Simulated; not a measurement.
Entries from a set of simulations; values are calculated unless marked as measured.

```
I(V) of Pt(111) / 5.0 Å / 5 layers Tc(0001) / 4.5 Å / Pt(111)
1.0
     2.77313    0.00000    0.00000
    -1.38657    2.40160    0.00000
     0.00000    0.00000   77.37212
Pt Tc
22 5
Direct
  0.00000 0.00000 0.09047
  0.33333 0.66667 0.11974
  0.66667 0.33333 0.14900
  0.00000 0.00000 0.17827
  0.33333 0.66667 0.20753
  0.66667 0.33333 0.23679
  0.00000 0.00000 0.26606
  0.33333 0.66667 0.29532
  0.66667 0.33333 0.32459
  0.00000 0.00000 0.35385
  0.33333 0.66667 0.38312
  0.00000 0.00000 0.61688
  0.33333 0.66667 0.64615
  0.66667 0.33333 0.67541
  0.00000 0.00000 0.70468
  0.33333 0.66667 0.73394
  0.66667 0.33333 0.76321
  0.00000 0.00000 0.79247
  0.33333 0.66667 0.82173
  0.66667 0.33333 0.85100
  0.00000 0.00000 0.88026
  0.33333 0.66667 0.90953
  0.66667 0.33333 0.44774
  0.33333 0.66667 0.47549
  0.66667 0.33333 0.50323
  0.33333 0.66667 0.53098
  0.66667 0.33333 0.55872
# method: plane-wave DFT, PBE, PAW files; density and current solved under bias between two reservoirs (Landauer), atoms on ideal sites; PAW set dft+soft_1
# program: unnamed code
# settings of one run: cutoff 500 eV, 8×8×1 k-mesh, Fermi-Dirac occupations, smearing width 0.1 eV, lead face Pt(111), film Tc(0001), film layers 5, gap left 5 Å, gap right 4.5 Å, PAW set dft+soft 1
# cost: 2 runs, 32 min in all on 4 threads of Arm Neoverse V1, shared host (the runs of this entry)
# notes: The program’s warnings: xc potential rough in thin density. On every other k-point the current with the probe differs by up to 4.9 % (at 0.5 V), a sign, though no proof, that the mesh serves. Spin-orbit coupling is left out, which matters for Pt.
# conductance at 0 V, with the probe: 8.5e13 S/m²
# current density at 0.5 V, with the probe: 4.27e13 A/m²
# voltage drop at 0.5 V, with the probe: 0.491 V
```

[Logs are printed without paths, hosts, clocks, repeated set-up lines and the standing remarks that a program may print on its own settings, such as how far it seeks lower states.]

[Hosts, paths, dates, database ids (printed as entryN), source tags and the programs' standing remarks are cut or masked in the printed files.]
